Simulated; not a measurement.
# K on W(100): change of the work function, part 2 of 2

Wanted: Δφ(θ) for K/W(100), starting from the hollow site.

Plane-wave DFT, PBE, built-in PAW.

So far, work function, upper face (eV): step 2 (the clean slab) 4.14; step 3 (46 atoms, coverage 0.111 ML, cell 3x3) 2.83.

## Step 4: The covered slab, k-mesh 6×6×1, coverage 0.25 ML (continued)

Valence density in the ca plane at fractional y = 0.250, with atoms of W and K within 0.2 Å of it. It is the smooth field of the valence electrons, not physical close to the nuclei.

Ten even steps from '0' (0.0 e/Å³) to '9' (5.0 e/Å³), each cell a mean:
```
00000000000000000000000000000000000000000000
00001111000001110000000000000000000000000000
00014773100015763000000000000000000000000000
00028996100038995100000000000000000000000000
00028996100038995100000000000000000000000000
00014763100015763000000000000000000000000000
00001111000001110000000000000000000000000000
00000000000000000000000000000000000000000000
00000000000000000000000000000000000000000000
00000000000000000000000000000000000000000000
00012442000002442000000002320000000000000000
00026995100015996100000026752000000000000000
00028997100017998200000037872000000000000000
00016995100015996100000025752000000000000000
00012432000002342000000002320000000000000000
00000000000000000000000000000000000000000000
00000000000000000000000000000000000000000000
```
Columns run along c (16.0 Å, from fractional 0.32 to 0.90 of the cell), rows up along a (6.3 Å). Atoms in or near the plane, at fractional coordinates: W at (0.39, 0.25), W at (0.51, 0.25), W at (0.39, 0.75), W at (0.51, 0.75), K at (0.66, 0.25).

The relaxation took 9 steps and lowered the energy by 0.15 eV; the largest force on the free atoms ends at 0.0046 eV/Å.

By hand: a sheet of dipoles makes a step −p/(ε₀A) in the electron's potential. With e/ε₀ = 180.95 V·Å, p = 0.5262 e·Å and A = 39.94 Å², that is −180.95 × (0.5262) / 39.94 = -2.384 eV, and the two vacuum levels of the run differ by -2.384 eV.

The covered face has 1.85 eV, -2.29 eV against the clean one; the bare back face has moved by -0.02 eV, a measure of how thin the slab is.

## Step 5: The covered slab, k-mesh 6×6×1, coverage 0.5 ML

System of this step: KW10 (K/W(100)). The cell holds 22 atoms: 20 W and 2 K. Cell: a = 6.320 Å, b = 6.320 Å, c = 27.258 Å, α = 90.0°, β = 90.0°, γ = 90.0°. Vacuum lies along c.

The input, input.yaml:

```yaml
crystal:
  lattice:
    - [6.32, 0.0, 0.0]
    - [0.0, 6.32, 0.0]
    - [0.0, 0.0, 27.2576216489]
  atoms:
    - { symbol: W, position: [0.0, 0.0, 0.3301828793] }
    - { symbol: W, position: [0.25, 0.25, 0.3881483181] }
    - { symbol: W, position: [0.0, 0.0, 0.4460832542] }
    - { symbol: W, position: [0.25, 0.25, 0.5064193093] }
    - { symbol: W, position: [0.0, 0.0, 0.558897123] }
    - { symbol: W, position: [0.0, 0.5, 0.3301828793] }
    - { symbol: W, position: [0.25, 0.75, 0.3881483181] }
    - { symbol: W, position: [0.0, 0.5, 0.4460832542] }
    - { symbol: W, position: [0.25, 0.75, 0.5064193093] }
    - { symbol: W, position: [0.0, 0.5, 0.558897123] }
    - { symbol: W, position: [0.5, 0.0, 0.3301828793] }
    - { symbol: W, position: [0.75, 0.25, 0.3881483181] }
    - { symbol: W, position: [0.5, 0.0, 0.4460832542] }
    - { symbol: W, position: [0.75, 0.25, 0.5064193093] }
    - { symbol: W, position: [0.5, 0.0, 0.558897123] }
    - { symbol: W, position: [0.5, 0.5, 0.3301828793] }
    - { symbol: W, position: [0.75, 0.75, 0.3881483181] }
    - { symbol: W, position: [0.5, 0.5, 0.4460832542] }
    - { symbol: W, position: [0.75, 0.75, 0.5064193093] }
    - { symbol: W, position: [0.5, 0.5, 0.558897123] }
    - { symbol: K, position: [0.25, 0.25, 0.6698171207] }
    - { symbol: K, position: [0.75, 0.75, 0.6698171207] }
kpoints:
  mp_grid: { grid: [6, 6, 1] }
hamiltonian:
  xc: pbe
scf:
  occupations: { method: fermi_dirac, width: 0.1 }
  convergence: { dr2_threshold: 1.0e-08 }
efield:
  axis: 3
  dipole_correction: true
  ramp_position: 0.97
  ramp_width: 0.06
relax:
  f_tol: 0.02
  max_steps: 60
  constraints: [{ sites: [0, 1, 5, 6, 10, 11, 15, 16] }]
output:
  dos: { projected: true, e_range: [-8, 4] }
  write_potential: true
  write_density: true
  volumetric_format: npy
  elf: true
```

Run with:

```bash
> dft run input.yaml --threads 4 --pin off --max-ram 16384MiB --backend cpu --events-out ev --progress --plain --runs-dir out
```

Wall time 6.8 min (4 threads of Arm Neoverse V1, shared host); peak memory 4.6 GiB; 27 min of CPU time.

Relaxation path:

| step | energy less that of the first step (eV) | largest force component (eV/Å) |
| --- | --- | --- |
| 1 | 0.0000 | 0.3018 |
| 2 | 0.0025 | 0.3808 |
| 3 | -0.0152 | 0.0705 |
| 4 | -0.0195 | 0.0278 |
| 5 | -0.0195 | 0.0255 |
| 6 | -0.0198 | 0.0006 |

Relaxation step 2 was tried and not accepted.

Forces are held to the 16 operations that the run works with; a distortion that breaks them can't arise in this run.

The atoms that moved most (Å):

| atom | dx | dy | dz | length |
| --- | --- | --- | --- | --- |
| K21 | 0.000 | 0.000 | -0.078 | 0.078 |
| K22 | 0.000 | 0.000 | -0.078 | 0.078 |
| W5 | 0.000 | 0.000 | 0.014 | 0.014 |
| W10 | 0.000 | 0.000 | 0.014 | 0.014 |
| W15 | 0.000 | 0.000 | 0.014 | 0.014 |
| W20 | 0.000 | 0.000 | 0.014 | 0.014 |
| W9 | 0.000 | 0.000 | -0.012 | 0.012 |
| W14 | 0.000 | 0.000 | -0.012 | 0.012 |

Final coordinates:

```
W K
1.0
     6.32000    0.00000    0.00000
     0.00000    6.32000    0.00000
     0.00000    0.00000   27.25762
W K
20 2
Cartesian
  0.0000 0.0000 9.0000
  1.5800 1.5800 10.5800
  0.0000 0.0000 12.1623
  1.5800 1.5800 13.7987
  0.0000 0.0000 15.2478
  0.0000 3.1600 9.0000
  1.5800 4.7400 10.5800
  0.0000 3.1600 12.1623
  1.5800 4.7400 13.7920
  0.0000 3.1600 15.2478
  3.1600 0.0000 9.0000
  4.7400 1.5800 10.5800
  3.1600 0.0000 12.1623
  4.7400 1.5800 13.7920
  3.1600 0.0000 15.2478
  3.1600 3.1600 9.0000
  4.7400 4.7400 10.5800
  3.1600 3.1600 12.1623
  4.7400 4.7400 13.7987
  3.1600 3.1600 15.2478
  1.5800 1.5800 18.1801
  4.7400 4.7400 18.1801
```

The relaxation took 6 steps and lowered the energy by 0.020 eV; the largest force on the free atoms ends at 6.4e-4 eV/Å.

The covered face has 1.94 eV, -2.20 eV against the clean one; the bare back face has moved by -0.01 eV, a measure of how thin the slab is.

## Step 6: Work function against coverage

This step: plane-wave DFT, PBE, built-in PAW; work function against coverage.

The runs are now put side by side.

Numbers from this step:

| Property | Result |
| --- | --- |
| work function of the clean face | 4.140 eV |
| largest change of the work function | -2.295 eV |

Table of work function of the covered face by coverage:

| coverage (adsorbates/nm²) | work function of the covered face (eV) |
| --- | --- |
| 0.00 | 4.14 |
| 1.11 | 2.83 |
| 2.50 | 1.85 |
| 5.01 | 1.94 |

The dipole per adsorbate comes from the change of the cell's dipole. Coverage, by row:

| coverage (1/nm²) | coverage (ML) | work function (eV) | change (eV) | dipole per adsorbate, positive end outwards (debye) | mean height of the added atoms over the highest substrate atom (Å) |
| --- | --- | --- | --- | --- | --- |
| 1.113 | 0.1111 | 2.828 | -1.312 | 3.092 | 2.708 |
| 2.504 | 0.25 | 1.845 | -2.295 | 2.41 | 2.742 |
| 5.007 | 0.5 | 1.943 | -2.197 | 1.161 | 2.932 |

## Step 7: Summary of results

```json
{"work function of the clean face": "4.14 eV", "work function at 0.11 ML": "2.83 eV", "work function at 0.25 ML": "1.85 eV", "work function at 0.5 ML": "1.94 eV", "dipole per adsorbate at 0.11 ML, positive end outwards": "3.09 D"}
```

What this shows: K lowers the work function of W(100) at the lowest coverage, by 1.31 eV: the adsorbate layer has its positive end outwards. The dipole per adsorbate falls from 3.09 to 1.16 D as the layer fills. Neighbouring dipoles depolarise each other, and heights and bonding change with coverage too. The slab has 5 layers, at the tabulated experimental lattice constant, one starting site was run, and quantum-size effects of a slab this thin can reach one or two tenths of an eV.

[Logs are printed without paths, hosts, clocks, repeated set-up lines and the standing remarks that a program may print on its own settings, such as how far it seeks lower states.]

[Hosts, paths, dates, database ids (printed as entryN), source tags and the programs' standing remarks are cut or masked in the printed files.]

[Maps of the electrostatic potential energy from the program leave out the sawtooth potential of an applied field or a dipole correction, so their vacuum need not be flat; planar profiles and work functions include it.]
